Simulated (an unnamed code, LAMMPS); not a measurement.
# How settings change the result for glassy Na2Si4O9 (90 atoms), part 2 of 4

Aim: see how far forces, energy, pressure and gap of glassy Na2Si4O9 (90 atoms) move when the settings change, and what each change costs. A setting counts as converged where the r.m.s. difference of forces stays under 1 % of the r.m.s. force.

unnamed code; Kohn-Sham DFT, PBE, PAW (set soft_2), plane waves.

The cell: 12 Na, 54 O and 24 Si. The quench rate of 10 K/ps is orders of magnitude faster than experiment. The starting topology of bonds comes from the classical model. Sampling is at Γ alone, for a cell whose shortest periodic width is 11 Å.

So far. Step 3 (Plane-wave single point): The r.m.s. force component of 1.3 eV/Å and the pressure of 5.0 GPa set the scale for the differences below.

## (4) Cutoff 200 eV

A lower cutoff means fewer plane waves; the question is what that does to the forces. It goes from 420 to 200 eV.

Input file input.yaml:

```yaml
crystal:
  lattice:
    - [10.8166, 0.0, 0.0]
    - [0.0, 10.8166, 0.0]
    - [0.0, 0.0, 10.8166]
  atoms:
    [... the 90 atom lines of step 3 ...]
kpoints:
  mp_grid: { grid: [1, 1, 1] }
hamiltonian:
  xc: pbe
scf:
  occupations: { method: fixed }
output:
  forces: true
  stress: true
  populations: true
  dos:
    method: { smearing: { sigma: 0.15 } }
    de: 0.1
    projected: { site_lists: { Na: [Na], O: [O], Si: [Si] } }
  eigenvalues: true
basis:
  ecutwfc: "200 eV"
```

Run with:

```sh
$ dft run input.yaml --threads 8 --pin off --max-ram 15872MiB --backend cpu --events-out ev --progress --plain --runs-dir out
```

Numbers of over 12 decimals in the logs are rounded to 6 here.

The log of the run:

```text
Warning: basis.ecutwfc = 200 eV is below the records' recommended 420 eV, and the density's cutoff is lower with it unless basis.ecutrho_ratio is high enough to keep the records' density cutoff: compare with a run at a higher cutoff
[...]
Crystal: 90 atoms, lattice volume = 1265.530 Å³
Basis set: ecut = 200 eV, 8217 PW (Γ), exchange–correlation on 100×100×100 points (8 copies of the dense FFT grid, shifted against one another)
Bands: 354, of which v1, the nominal top of the filled ones, is band 264 counted from 1 (263 counted from 0)
Symmetry: 1 space group operations
[...]
k-points: 1
[...]
SCF iter   1: F=—  HF=-63468.220502 eV  |F-HF|=—  |Δ(HF+E_count)|=         —  Δρ=1.26e-1  dr2=7.89e1  ethr=1.77e-3  ⟨swp⟩=5.0  Hψ=1273  notcnv=0  defer=88
[...]
SCF iter  11: F=-63440.031806 eV  HF=-63440.031806 eV  |F-HF|=4.58e-10  |Δ(HF+E_count)|=   9.95e-8  Δρ=8.80e-7  dr2=8.13e-9  ethr=1.89e-11  ⟨swp⟩=14.0  Hψ=2046  notcnv=0
SCF 1 converged in 11 iterations: F = -63440.031806 eV  dr2 = 8.13e-9
[...]
SCF converged after 11 iterations
Free energy (F): -63440.031806 eV
[...]
Internal energy: -63440.031806 eV  (E = F + TS)
E sigma→0 (E₀):  -63440.031806 eV
Fermi energy:    3.814805 eV
[...]
--- Forces (eV/Å), atoms counted from 1 ---
  atom   1  Na    -0.26339813    -0.61386326     0.77829902
  atom   2  Na    -0.29566803    -0.47377774     0.07599727
  atom   3  Na     0.35295046     0.27296636    -0.90456566
  atom   4  Na     0.55852612    -0.45731972     0.28751867
  atom   5  Na    -0.28638918    -0.37895440     0.39658675
  atom   6  Na    -0.07951051    -0.56545294    -0.14979093
  atom   7  Na    -0.44476865     0.20527651     0.10047717
  atom   8  Na     0.53590497    -0.13877949    -0.89384854
  atom   9  Na    -0.24092798    -0.10423182    -0.60406050
  atom  10  Na     0.00911010    -0.36742745    -0.53820147
  atom  11  Na    -0.02991014    -0.29700692    -0.66183655
  atom  12  Na     0.09706291     0.22626093     0.12169922
  atom  13  O     -0.25570454     2.26430653    -0.00932027
  atom  14  O     -1.51877333    -0.70313699    -1.46976460
[...]
atom  89  Si     2.97903818     1.11282624    -2.61292694
  atom  90  Si     1.19091491     0.72177871     0.45548288
  max |Σ_I F_I| component: 1.16e-3 eV/Å
--- Stress (GPa, compression-positive) ---
        4.943756      -2.090759      -0.052734
       -2.090757       4.989590      -1.577992
       -0.052735      -1.577991       8.337875
  P = ⅓ Tr σ = 6.0904 GPa (60.904 kbar)
--- Band table (eV) ---
[...]
--- Löwdin populations: 90 sites ---
  site symbol       q [e]
     0     Na      8.1748
     1     Na      8.1488
     2     Na      8.1901
[...]
89     Si      2.2393
  spilling = 0.009075 (of n_electrons = 528.000000)
```

Wall time 4.3 s (8 threads of Arm Neoverse V2, shared host); peak memory 0.74 GiB.

The program notes that the cutoff lies under the one recommended for these potentials.

Forces differ from the reference by 299 meV/Å r.m.s., 23 % of their size, far over a tolerance of 1 %; the energy by +4276 meV/atom, the pressure by +1.1 GPa and the gap by -0.43 eV. The setting is coarser than the default on purpose.

## (5) Functional HSE06

HSE06 mixes in a quarter of exact exchange at short range, which counters self-interaction, at a higher cost.

This step: Kohn-Sham DFT, HSE06, PAW (set soft_2), plane waves (unnamed code).

input.yaml, the sections that differ from step 4:

```yaml
hamiltonian:
  xc: hse06
output:
  forces: true
  stress: true
  populations: true
  dos:
    method: { smearing: { sigma: 0.08 } }
    de: 0.1
    projected: { site_lists: { Na: [Na], O: [O], Si: [Si] } }
  eigenvalues: true
# crystal, kpoints, scf: as in step 4
# basis: removed
```

The log of the run:

```text
Warning: output.stress: scf.convergence.dr2_threshold = 1e-7 eV (the SCF's general default) is looser than the 1.6e-9 eV advised for a printed stress (1e-10 eV for each atom of the cell: 90, of which 16 are counted). What an SCF threshold leaves in a stress goes as its square root, and in the free energy as the threshold itself, and one threshold admits the most on a small cell: [...]
Warning: output.stress: scf.exx.energy_threshold = 1e-6 eV is looser than the 1.6e-7 eV advised for a stress under a hybrid functional (1e-8 eV for each atom of the cell: 90, of which 16 are counted). Every SCF of the exchange loop can meet its threshold on dr2 while the loop round them stops early: [...]
exact exchange: scf.exx.singularity resolves to wigner_seitz, which cuts the screened interaction at the faces of the exchange supercell's Wigner-Seitz cell, so that each pair interacts once, at the shortest of its separations (the periodic images that this leaves out come, [...]
[...]
davidson cushion auto → on  (no smearing: the cushion is to keep the highest requested band from converging to the state above it; pin scf.eigensolver.cushion to override)
Crystal: 90 atoms, lattice volume = 1265.530 Å³
Basis set: ecut = 420 eV, 24837 PW (Γ), exchange–correlation on 150×150×150 points (8 copies of the dense FFT grid, shifted against one another)
Bands: 354, of which v1, the nominal top of the filled ones, is band 264 counted from 1 (263 counted from 0)
Symmetry: 1 space group operations
[...]
k-points: 1
[...]
SCF iter   1: F=—  HF=-63824.840547 eV  |F-HF|=—  |Δ(HF+E_count)|=         —  Δρ=2.22e-3  dr2=9.48e-2  ethr=1.77e-3  ⟨swp⟩=10.0  Hψ=1913  notcnv=0
[...]
SCF iter   4: F=-63824.846351 eV  HF=-63824.846318 eV  |F-HF|=3.31e-5  |Δ(HF+E_count)|=   1.95e-3  Δρ=2.93e-4  dr2=7.48e-4  ethr=6.15e-7  ⟨swp⟩=4.0  Hψ=938  notcnv=0
SCF 1 stopped early in 4 iterations: F = -63824.846351 eV  dr2 = 7.48e-4
[...]
Exchange kernel: α = 0.2500, screened, ω = 0.2079 Å⁻¹, Wigner–Seitz truncation, v(0) = 941.2745 eV·Å³, q-mesh 1×1×1, nearest image of the exchange supercell L = 10.82 Å, pair-density grid 54×54×54, without the augmentation charges, whose exchange is taken in its separable form (sized by the pseudopotential files, [...]
Frozen-core exchange: fock
SCF iter   1: F=—  HF=-63833.778762 eV  |F-HF|=—  |Δ(HF+E_count)|=         —  Δρ=6.95e-3  dr2=5.10e-1  ethr=1.42e-6  ⟨swp⟩=10.0  Hψ=1978  notcnv=0
[...]
iter 7 solved again at ethr=3.10e-9 eV; its pass at ethr=6.76e-8 eV (dr2=1.64e-5 eV) is discarded
SCF iter   7: F=-63833.733751 eV  HF=-63833.733764 eV  |F-HF|=1.37e-5  |Δ(HF+E_count)|=   1.04e-4  Δρ=3.84e-5  dr2=1.80e-5  ethr=3.10e-9  ⟨swp⟩=4.0  Hψ=1644  notcnv=0
SCF 2 stopped early in 7 iterations: F = -63833.733751 eV  dr2 = 1.80e-5
  Residual-converged pass: ⟨swp⟩=3.0  Hψ=915  notcnv=0  max |occ|·‖R‖ = 6.5e-6 eV (tolerance 6.7e-6 eV)  dr2=1.77e-5  dr2_onsite=7.44e-7  max |Δocc| = 0.0e0
[...]
hybrid outer 1: dexx = +1.682e-1 eV, tail = 1.90e-4 eV
[...]
Frozen-core exchange: fock
SCF iter   1: F=—  HF=-63833.731497 eV  |F-HF|=—  |Δ(HF+E_count)|=         —  Δρ=3.17e-5  dr2=6.08e-6  ethr=1.80e-7  ⟨swp⟩=6.0  Hψ=956  notcnv=0
[...]
SCF iter   5: F=-63833.731499 eV  HF=-63833.731499 eV  |F-HF|=3.06e-10  |Δ(HF+E_count)|=   1.08e-9  Δρ=4.70e-7  dr2=2.64e-9  ethr=9.12e-12 (applied; sched 1.44e-12)  ⟨swp⟩=3.0  Hψ=787  notcnv=0
SCF 3 converged in 5 iterations: F = -63833.731499 eV  dr2 = 2.64e-9
[...]
hybrid outer 2: dexx = +2.843e-6 eV, tail = 2.80e-8 eV, Δε = 2.04e-3 eV (about 2.63e-5 eV left of the loop's levels), ΔF = 3.09e-3 eV/Å (tail 1.93e-4)
hybrid SCF converged: 2 outer / 12 inner (+4 warm-up), last move |dexx| = 2.84e-6 eV, tail = 2.80e-8 eV
Stability not checked: this state was not tested for a lower state beside it, because the functional holds exact exchange (a hybrid, or Hartree-Fock), whose exchange loop this test does not read (fock_operator; see scf.lower_state_search)
Free energy (F): -63833.731499 eV
Frozen-core exchange: fock
[...]
Internal energy: -63833.731499 eV  (E = F + TS)
E sigma→0 (E₀):  -63833.731499 eV
Fermi energy:    2.561548 eV
[...]
Σ components = -63833.731499   (vs F -63833.731499, Δ=0.00e0)
--- Forces (eV/Å), atoms counted from 1 ---
  atom   1  Na    -0.13704111    -0.50063253     0.43342780
  atom   2  Na    -0.20942338    -0.40700381     0.21038187
  atom   3  Na     0.49147950     0.34160891    -0.96475054
  atom   4  Na     0.51086416    -0.48509365     0.33550075
[...]
atom  90  Si     1.66367280     0.90008525     0.10016143
  max |Σ_I F_I| component: 2.98e-4 eV/Å
--- Stress (GPa, compression-positive) ---
       -0.292838      -2.623998      -0.385999
       -2.623998      -0.781875      -2.355650
       -0.385999      -2.355650       3.494745
  P = ⅓ Tr σ = 0.8067 GPa (8.067 kbar)
--- Band table (eV) ---
[...]
--- Löwdin populations: 90 sites ---
  site symbol       q [e]
     0     Na      8.1781
     1     Na      8.1480
     2     Na      8.1940
[...]
89     Si      2.2521
  spilling = 0.011061 (of n_electrons = 528.000000)
```

The job ended after 2 min (8 threads; peak memory 3.8 GiB; 15 min of CPU time).

The program notes that the exchange threshold is loose for the stress and the SCF threshold is loose for the stress.

Forces differ from the reference by 177 meV/Å r.m.s., 14 % of their size; the pressure by -4.2 GPa and the gap by +1.6 eV. It took 2 min and 16 cycles; the reference's time can't be set against it, since the two runs asked for unlike analyses.

The run gave:

| Quantity | Value |
| --- | --- |
| free energy | -63833.7315 eV |
| free energy per atom | -709.2637 eV/atom |
| SCF cycles | 16 |
| pressure | 0.8067 GPa |
| r.m.s. force component | 1.238 eV/Å |
| longest force | 4.873 eV/Å |
| Fermi energy | 2.562 eV |
| gap (highest filled to lowest empty level) | 4.456 eV |
| spilling of the projection | 0.01106 |

Length of the force by element and coordination:

```
element  coordination  atoms  mean length of the force (eV/Å)  spread  least   most
     Na           all     12                            0.688   0.201  0.450   1.14
     Na             3      9                            0.712   0.216  0.504   1.14
     Na             4      3                            0.613   0.117  0.450  0.714
      O           all     54                             1.81    1.00  0.321   4.87
      O             2     29                             1.84   0.886  0.377   4.09
      O             3     23                             1.71    1.13  0.321   4.87
      O             4      2                             2.55   0.522   2.03   3.07
     Si           all     24                             2.49    1.06  0.617   4.50
```

Löwdin charges by element and coordination (they lack the spilled electrons, 0.065 e an atom on average):

```
element  coordination  atoms  mean charge (e)  spread   least    most
     Na           all     12            0.830  0.0136   0.806   0.852
     Na             3      9            0.829  0.0148   0.806   0.852
     Na             4      3            0.834  0.0083   0.822   0.841
      O           all     54           -0.876  0.0738   -1.06  -0.805
      O             2     29           -0.839  0.0269  -0.967  -0.805
      O             3     23           -0.911  0.0838   -1.06  -0.808
      O             4      2            -1.03  0.0046   -1.03   -1.02
     Si           all     24             1.80  0.0435    1.72    1.87
```

Density of states as counts of states in windows of 1 eV (from the Fermi level), total and the larger projections:

```
from (eV)  to (eV)  total   O p  Si p
      -14      -13    0.0   0.0   0.0
      -13      -12    1.3   0.9   0.0
      -12      -11    8.5   5.7   0.4
      -11      -10   10.5   7.2   0.8
      -10       -9   11.2   8.0   1.2
       -9       -8   25.4  19.3   4.3
       -8       -7   22.2  17.3   4.2
       -7       -6   10.9   8.8   1.5
       -6       -5   42.7  36.9   3.0
       -5       -4   53.3  48.1   2.5
       -4       -3   49.8  46.4   1.4
       -3       -2   40.6  38.4   0.7
       -2       -1   22.6  21.1   0.7
       -1        0   24.4  23.0   0.7
        0        1    0.7   0.7   0.0
        1        4    0.0   0.0   0.0
        4        5    2.0   0.0   0.1
```

The curve was stored every 0.10 eV, coarse against its broadening of 0.08 eV, so these counts are rough.

With fixed occupations the program's Fermi level is the highest filled level; weight inside the gap is the broadening of levels at its edges.

Between -26 and -14 eV lie 180 more states.

The stored curve holds about 504 of the 528 electrons; the rest, give or take the few that broadening carries across the Fermi level, lie in deeper levels below its range.

The levels nearest the highest filled one (over half full), pooled over k-points and spins:

```
level less the highest filled one (eV)  occupation
                                -0.499           2
                                -0.469           2
                                -0.404           2
                                -0.252           2
                                -0.115           2
                                     0           2
                                  4.46           0
                                  5.69           0
                                  5.95           0
                                  6.14           0
                                  6.23           0
                                  6.53           0
```

## (6) Support functions low

With localised support functions most steps grow linearly with size, though the diagonalisation grows faster unless the density matrix is cut; this run measures error and cost at this size.

This step: Kohn-Sham DFT, PBE, PAW (set soft_2), localised support functions (low) (unnamed code).

input.yaml, as its differences from that of step 5:

```diff
@@ -10,5 +10,7 @@
 hamiltonian:
-  xc: hse06
+  xc: pbe
 scf:
   occupations: { method: fixed }
+  eigensolver: { kind: { support_functions: { accuracy: low } } }
+  max_iter: 150
 output:
```

The log of the run:

```text
Warning: scf.eigensolver.kind.support_functions: disabling space-group detection — the functions' gradient is summed over unrotated k-points, so no spatial operation reduces the k-mesh or symmetrises the density; time reversal is kept, so that k and −k are solved as one point where they differ and the mesh holds both, and exact exchange and, on two spinor components, a DFT+U term hold to it where the run has them: [...]
settings of this run that can trade accuracy for cost: scf.eigensolver.kind.support_functions; scf.eigensolver.kind.support_functions.accuracy: low [...]
[...]
Crystal: 90 atoms, lattice volume = 1265.530 Å³
Basis set: ecut = 420 eV, 24837 PW (Γ), exchange–correlation on 150×150×150 points (8 copies of the dense FFT grid, shifted against one another)
Bands: 317, of which v1, the nominal top of the filled ones, is band 264 counted from 1 (263 counted from 0)
Symmetry: 1 space group operations
k-points: 1
[...]
SCF iter   1: F=—  HF=-63833.533053 eV  |F-HF|=—  |Δ(HF+E_count)|=         —  Δρ=1.08e-1  dr2=1.65e2  ethr=1.00e-1
[...]
SCF iter  12: F=—  HF=-63825.234047 eV  |F-HF|=—  |Δ(HF+E_count)|=   2.94e-3  Δρ=4.02e-5  dr2=2.67e-5  ethr=1.49e-8  κ⁻¹=4.4e-5(r=7)
SCF iter  13: F=-63825.236389 eV  HF=-63825.236388 eV  |F-HF|=5.16e-7  |Δ(HF+E_count)|=   2.34e-3  Δρ=1.50e-5  dr2=5.50e-6  ethr=5.05e-9
SCF 1 converged in 13 iterations: F = -63825.265523 eV  dr2 = 5.50e-6
[...]
output.dos: on the support functions the solved levels are converged up to 7.118 eV from the Fermi level, so that the curves end at 6.651 eV, below the run's highest bands: a larger scf.n_extra_bands or scf.max_iter (beside forces or a stress its default or more) can extend them
SCF converged after 13 iterations
[...]
Free energy (F): -63825.265523 eV
[...]
Internal energy: -63825.265523 eV  (E = F + TS)
E sigma→0 (E₀):  -63825.265523 eV
Fermi energy:    3.720210 eV
[...]
Σ components = -63825.265523   (vs F -63825.265523, Δ=0.00e0)
--- Forces (eV/Å), atoms counted from 1 ---
  atom   1  Na    -0.12990977    -0.53262223     0.46541226
  atom   2  Na    -0.23680901    -0.36185275     0.23568001
  atom   3  Na     0.46164802     0.38068934    -0.96127568
  atom   4  Na     0.42910440    -0.45232908     0.27858629
[...]
atom  90  Si     1.55896858     0.82740499     0.01488821
  max |Σ_I F_I| component: 1.78e-3 eV/Å
--- Stress (GPa, compression-positive) ---
        3.755925      -2.510853      -0.347540
       -2.510853       3.475874      -2.201834
       -0.347536      -2.201835       7.823881
  P = ⅓ Tr σ = 5.0186 GPa (50.186 kbar)
--- Band table (eV) ---
[...]
--- Löwdin populations: 90 sites ---
  site symbol       q [e]
     0     Na      8.1922
     1     Na      8.1634
     2     Na      8.2087
[...]
89     Si      2.3157
  spilling = 0.010955 (of n_electrons = 528.000000)
[...]
```

The job ended after 63 s (8 threads; peak memory 2.7 GiB; 8.1 min of CPU time).

The program notes that the band table was not solved further than the SCF left it and it switched symmetry off.

Keys that differ from the reference: support_functions.accuracy = "low" and scf.max_iter = 150.

Forces differ from the reference by 0.58 meV/Å r.m.s., 0.046 % of their size, well within a tolerance of 1 %; the energy by -4.4 meV/atom. It took 63 s and 13 cycles; the reference's time can't be set against it, since the two runs asked for unlike analyses.

## (7) Support functions medium

With localised support functions most steps grow linearly with size, though the diagonalisation grows faster unless the density matrix is cut; this run measures error and cost at this size. Besides, the program derives a nominal cutoff of 464 eV for this run, against the reference's 420.

This step: Kohn-Sham DFT, PBE, PAW (set soft_2), localised support functions (medium) (unnamed code).

input.yaml, the sections that differ from step 6:

```yaml
scf:
  occupations: { method: fixed }
  eigensolver: { kind: { support_functions: { accuracy: medium } } }
  max_iter: 150
output:
  forces: true
  stress: true
  populations: true
  dos:
    method: { smearing: { sigma: 0.1 } }
    de: 0.1
    projected: { site_lists: { Na: [Na], O: [O], Si: [Si] } }
  eigenvalues: true
# crystal, kpoints, hamiltonian: as in step 6
```

The log of the run:

```text
[...]
Warning: basis.ecutwfc = 464 eV, auto-derived: no grid that the accuracy of the support functions lays serves the files at the lower one that their records recommend; a deck with other species or settings can derive another value
[...]
Crystal: 90 atoms, lattice volume = 1265.530 Å³
Basis set: ecut = 464 eV, 28545 PW (Γ), exchange–correlation on 160×160×160 points (8 copies of the dense FFT grid, shifted against one another)
Bands: 317, of which v1, the nominal top of the filled ones, is band 264 counted from 1 (263 counted from 0)
Symmetry: 1 space group operations
k-points: 1
[...]
SCF iter   1: F=—  HF=-63833.546420 eV  |F-HF|=—  |Δ(HF+E_count)|=         —  Δρ=1.08e-1  dr2=1.65e2  ethr=1.00e-1
[...]
SCF iter  13: F=—  HF=-63825.237838 eV  |F-HF|=—  |Δ(HF+E_count)|=   2.34e-3  Δρ=1.50e-5  dr2=5.51e-6  ethr=5.07e-9  κ⁻¹=1.5e-5(r=7)
SCF iter  14: F=-63825.239759 eV  HF=-63825.239759 eV  |F-HF|=2.47e-7  |Δ(HF+E_count)|=   1.92e-3  Δρ=7.18e-6  dr2=9.31e-7  ethr=1.04e-9
SCF 1 converged in 14 iterations: F = -63825.266840 eV  dr2 = 9.31e-7
[...]
SCF converged after 14 iterations
[...]
Free energy (F): -63825.266840 eV
[...]
Internal energy: -63825.266840 eV  (E = F + TS)
E sigma→0 (E₀):  -63825.266840 eV
Fermi energy:    3.721419 eV
[...]
Σ components = -63825.266840   (vs F -63825.266840, Δ=0.00e0)
--- Forces (eV/Å), atoms counted from 1 ---
  atom   1  Na    -0.12992576    -0.53283420     0.46551218
  atom   2  Na    -0.23674839    -0.36155167     0.23571229
  atom   3  Na     0.46171732     0.38078337    -0.96128683
  atom   4  Na     0.42880480    -0.45219130     0.27840495
[...]
atom  90  Si     1.55882654     0.82768715     0.01479076
  max |Σ_I F_I| component: 1.65e-3 eV/Å
--- Stress (GPa, compression-positive) ---
        3.756223      -2.510881      -0.347531
       -2.510881       3.476441      -2.201801
       -0.347528      -2.201802       7.824692
  P = ⅓ Tr σ = 5.0191 GPa (50.191 kbar)
--- Band table (eV) ---
[...]
--- Löwdin populations: 90 sites ---
  site symbol       q [e]
     0     Na      8.1922
     1     Na      8.1634
     2     Na      8.2087
[...]
89     Si      2.3158
  spilling = 0.010956 (of n_electrons = 528.000000)
[...]
```

It took 68 s on 8 threads; peak memory 2.8 GiB.

Keys that differ from the reference: support_functions.accuracy = "medium" and scf.max_iter = 150.

Forces differ from the reference by 0.53 meV/Å r.m.s., 0.042 % of their size, well within a tolerance of 1 %; the energy by -4.4 meV/atom. It took 68 s and 14 cycles; the reference's time can't be set against it, since the two runs asked for unlike analyses.

[end of part 2 of 4]

[Logs are printed without paths, hosts, clocks, repeated set-up lines and the standing remarks that a program may print on its own settings, such as how far it seeks lower states.]

[Hosts, paths, dates, database ids (printed as entryN), source tags and the programs' standing remarks are cut or masked in the printed files.]
